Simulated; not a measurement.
# Collinear magnetic orders of 1 ML Ni on Cu(111), hcp site, 2 substrate layers, part 2 of 2

A self-consistent run ends on one state, which hangs on the start. Several orders of 1 ML Ni on Cu(111), hcp site, 2 substrate layers are therefore started and their energies compared.

Plane-wave spin-polarised DFT; first run at PBE; each input names its own settings.

So far: Set-up; Coarse relaxation; Relaxing the structure.

## Step 4: Order 1, typed as ferro +

Level of this step: PBE; plane-wave spin-polarised DFT, collinear, PAW, self-consistent single point; PAW set soft_1.

The density is converged from the given moments; the state reached depends on that start.

All moments start parallel, the simplest order.

File input.yaml:

```yaml
crystal:
  lattice:
    - [2.5561908, 2.9e-07, 0.0]
    - [-1.27809565, 2.21372603, 0.0]
    - [0.0, 0.0, 18.127407]
  atoms:
    - { symbol: Cu, position: [0.0, 0.0, 0.38661822] }
    - { symbol: Cu, position: [0.66666667, 0.33333333, 0.50143278] }
    - { symbol: Ni, position: [0.0, 0.0, 0.61324101], spin: 1.0 }
magnetization:
  spin_polarized: true
kpoints:
  mp_grid: { grid: [20, 20, 1] }
hamiltonian:
  xc: pbe
  pseudopotentials: { kind: paw, paw: { folder: soft_1 } }
scf:
  occupations: { method: fermi_dirac, width: 0.05 }
  lower_state_search: "off"
checkpoint:
  write: ground.run
  compress: false
  write_wavefunctions: false
  write_every: 100000
```

On the command line:

```
> dft run input.yaml --threads 4 --pin off --max-ram 8192MiB --backend cpu --events-out ev --progress --plain --runs-dir out
```

Numbers of over 12 decimals in the logs are rounded to 6 here.

The log of the run:

```text
[...]
Crystal: 3 atoms, lattice volume = 102.578 Å³
Basis set: ecut = 420 eV, 2047 PW (Γ)
Bands: 35, of which v1, the nominal top of the filled ones, is band 28 counted from 1 (27 counted from 0)
Symmetry: 6 space group operations
[...]
k-points: 44 of 400 (time reversal used)
[...]
Starting moments: Σ|m| = 1 μB on 1 of 3 sites
[...]
SCF iter   1: F=—  HF=-19095.490680 eV  |F-HF|=—  |Δ(HF+E_count)|=         —  Δρ=1.68e-1 (↑1.25e-1 ↓1.68e-1)  dr2=1.37e2  dr2_m=1.69e0  M=0.057 μB ∫|m|=0.099 μB  β_m=0.30  ethr=3.10e-3  ⟨swp⟩=8.6  Hψ=14627  notcnv=0  defer=9
[...]
SCF iter  21: F=-19088.902415 eV  HF=-19088.902415 eV  |F-HF|=5.88e-9  |Δ(HF+E_count)|=   3.51e-9  Δρ=1.93e-6 (↑1.75e-6 ↓1.93e-6)  dr2=7.66e-9  dr2_m=2.29e-10  M=0.398 μB ∫|m|=0.502 μB  ethr=2.43e-11  ⟨swp⟩=1.1  Hψ=8462  notcnv=0
SCF 1 converged in 21 iterations: F = -19088.902415 eV  dr2 = 7.66e-9
[...]
SCF converged after 21 iterations
Magnetization: 0.3978 μB (28.1989 up, 27.8011 down)
Absolute magnetization: 0.5068 μB (∫|ρ↑−ρ↓|, with the PAW one-centre terms)
[...]
Per-site moments (μB) at R_I (Å): [(0.0030072, 1.052466), (-0.00276845, 1.034210), (0.434869, 1.034210)]
Free energy (F): -19088.902415 eV
[...]
Internal energy: -19088.879147 eV  (E = F + TS)
E sigma→0 (E₀):  -19088.890781 eV
Entropy (-TS):   -0.023268 eV (-7.756 meV/atom)
Fermi energy:    2.403295 eV
[...]
```

Run time: 15 s. Hardware: 4 threads of Arm Neoverse V1, shared host; peak memory 0.5 GiB.

Reading the cycles: dr2 is the Hartree energy of the density residual (eV), the measure of convergence; HF is the Harris–Foulkes estimate of the energy, which meets the free energy F at convergence.

Site moment by atom:

```
atom  site moment (μB)
 Cu1             0.003
 Cu2            -0.003
 Ni3             0.435
```

The run ends ferromagnetic, with moments up to 0.435 μB.

## Step 5: Order 2, typed as antiferro q=(0,1/2,0) +−

Wavevectors q are in fractions of the reciprocal vectors of the first cell as typed.

Opposed moments come next; the k mesh has the same density, so that energies compare.

The cell is doubled to 6 atoms to hold this order.

input.yaml, the sections that differ from step 4:

```yaml
crystal:
  lattice:
    - [2.5561908, 2.9e-07, 0.0]
    - [-2.5561913, 4.42745206, 0.0]
    - [0.0, 0.0, 18.127407]
  atoms:
    - { symbol: Cu, position: [0.0, 0.0, 0.38661822] }
    - { symbol: Cu, position: [0.0, 0.5, 0.38661822] }
    - { symbol: Cu, position: [0.66666667, 0.166666665, 0.50143278] }
    - { symbol: Cu, position: [0.66666667, 0.666666665, 0.50143278] }
    - { symbol: Ni, position: [0.0, 0.0, 0.61324101], spin: 1.0 }
    - { symbol: Ni, position: [0.0, 0.5, 0.61324101], spin: -1.0 }
kpoints:
  mp_grid: { grid: [20, 10, 1] }
output:
  write_density: true
  write_potential: true
  elf: true
  volumetric_format: npy
# magnetization, hamiltonian, scf, checkpoint: as in step 4
```

The log of the run:

```text
[...]
Crystal: 6 atoms, lattice volume = 205.155 Å³
Basis set: ecut = 420 eV, 4055 PW (Γ)
Bands: 69, of which v1, the nominal top of the filled ones, is band 56 counted from 1 (55 counted from 0)
Symmetry: 2 space group operations
[...]
k-points: 61 of 200 (time reversal used)
[...]
Starting moments: Σ|m| = 2 μB on 2 of 6 sites
Starting magnetic order: antiferromagnet; a translation exchanges its spin sublattices: spin-degenerate at every k-point
[...]
SCF iter   1: F=—  HF=-38190.991921 eV  |F-HF|=—  |Δ(HF+E_count)|=         —  Δρ=1.47e-1 (↑1.47e-1 ↓1.47e-1)  dr2=2.71e2  dr2_m=3.29e0  M=0.000 μB ∫|m|=0.191 μB  β_m=0.30  ethr=3.10e-3  ⟨swp⟩=8.3  Hψ=18868  notcnv=0  defer=63
[...]
SCF iter  22: F=-38177.793834 eV  HF=-38177.793834 eV  |F-HF|=1.38e-10  |Δ(HF+E_count)|=   3.08e-9  Δρ=3.62e-7 (↑3.62e-7 ↓3.62e-7)  dr2=2.38e-10  dr2_m=8.30e-11  M=0.000 μB ∫|m|=0.000 μB  ethr=6.82e-12  ⟨swp⟩=2.4  Hψ=11646  notcnv=0
WARN: the starting moments were not kept: the SCF closed with an absolute magnetisation of 2.7e-5 μB, where they sum to 2 μB in size (2 sites). That is at most 0.1 of that sum. Measured as dr2_m measures the in/out step, that magnetisation stands 4.3e-10 eV from none, at or under the dr2_threshold of 1.0e-7 eV: it is no larger than a step whose dr2_m would equal this threshold. The system may hold no moment; this SCF [...]
SCF 1 converged in 22 iterations: F = -38177.793834 eV  dr2 = 2.38e-10
[...]
WARN: The output density's exchange-correlation potential varies sharply where the density is thin. Do not read a vacuum level from v_tot or v_xc, or from such a field of the output density. On a cell that repeats whose density bears no net charge and no dipole along the vacuum's axis use v_es (v_loc + v_h of the components); under efield.dipole_correction with no amplitude use v_es + v_field, which holds any externa [...]
SCF converged after 22 iterations
Magnetization: 0.0000 μB (56.0000 up, 56.0000 down)
Absolute magnetization: 0.0000 μB (∫|ρ↑−ρ↓|, with the PAW one-centre terms)
[...]
Per-site moments (μB) at R_I (Å): [(3.663789109606698e-7, 1.052466), (-3.663789109606705e-7, 1.052466), (2.664604210736655e-7, 1.034210), (-2.6646042107366567e-7, 1.034210), (-7.757995619789826e-6, 1.034210), (7.757995619789826e-6, 1.034210)]
Free energy (F): -38177.793834 eV
[...]
Internal energy: -38177.745058 eV  (E = F + TS)
E sigma→0 (E₀):  -38177.769446 eV
Entropy (-TS):   -0.048776 eV (-8.129 meV/atom)
Fermi energy:    2.374681 eV
[...]
--- Band table (eV; the first three rows and the last of 122) ---
  k-point 0 ↑: bands = [... 52 lower, 1.6161, 2.0592, 2.2768, 2.2768, 2.5873, 2.7218, 3.0925, 3.6975, ... 9 higher]
  k-point 1 ↑: bands = [... 52 lower, 1.5473, 2.0658, 2.1290, 2.2719, 2.5465, 2.5855, 3.0059, 3.3647, ... 9 higher]
  k-point 2 ↑: bands = [... 52 lower, 1.6210, 2.0837, 2.1135, 2.1204, 2.2577, 2.4300, 2.5491, 3.5349, ... 9 higher]
  k-point 60 ↓: bands = [... 52 lower, 1.9329, 1.9329, 2.9241, 2.9241, 4.2640, 4.2640, 6.4709, 6.4709, ... 9 higher]
```

Run time: 57 s. Hardware: 4 threads; peak memory 1.7 GiB.

The site moment vanishes on all atoms.

The run ends non-magnetic by the rule used here (no moment over 0.15 μB; the largest is 0.000), 1.83 meV an atom above the first run in free energy.

## Step 6: The states side by side

Lowest of the starts tried; no proof of the ground state; «order kept» is no where a typed moment turned over or fell under 0.15 μB. Ranking, by row:

```
             typed order    final state  order kept  energy over the lowest (meV an atom)  energy (meV a magnetic atom)  largest moment (μB)  net moment (μB a cell)  atoms
                 ferro +  ferromagnetic         yes                                     0                             0                0.435                   0.398      3
antiferro q=(0,1/2,0) +-   non-magnetic          no                                 1.833                         5.498                    0                       0      6
```

## Step 7: Results

| Item | Value |
| --- | --- |
| lowest state found | ferromagnetic (typed ferro +) |
| largest site moment in that state | 0.435 μB |
| net moment a cell in that state | 0.4 μB |
| next state | non-magnetic, 5.50 meV a magnetic atom higher |

In words: Of the runs that finished, the ferromagnetic state from the start «ferro +» lies lowest, with moments up to 0.435 μB, 5.5 meV a magnetic atom below the next, a non-magnetic state. That difference is the free energy gained by forming the moments at this smearing; at zero width it is larger. 1 of 2 starts lost or turned typed moments, so their energies belong to the state reached, not the one typed.

**Limits.** Only free energies at a smearing of 0.05 eV are compared; with states at the Fermi level the differences shift at zero width. Only 2 distinct end states were reached, which is no proof of the ground state: further patterns and wavevectors are not in the ranking. The program's own search for lower states was off in the run that this rests on.

[Logs and program files are shortened in this print: banners, set-up blocks, solver, clock and traceback lines can be left out without a mark of their own.]

[Logs are printed without paths, hosts, clocks, repeated set-up lines and the standing remarks that a program may print on its own settings, such as how far it seeks lower states.]

[Hosts, paths, dates, database ids (printed as entryN), source tags and the programs' standing remarks are cut or masked in the printed files.]

[Where a cell is said to come from a database of computed structures, the database is the Materials Project.]
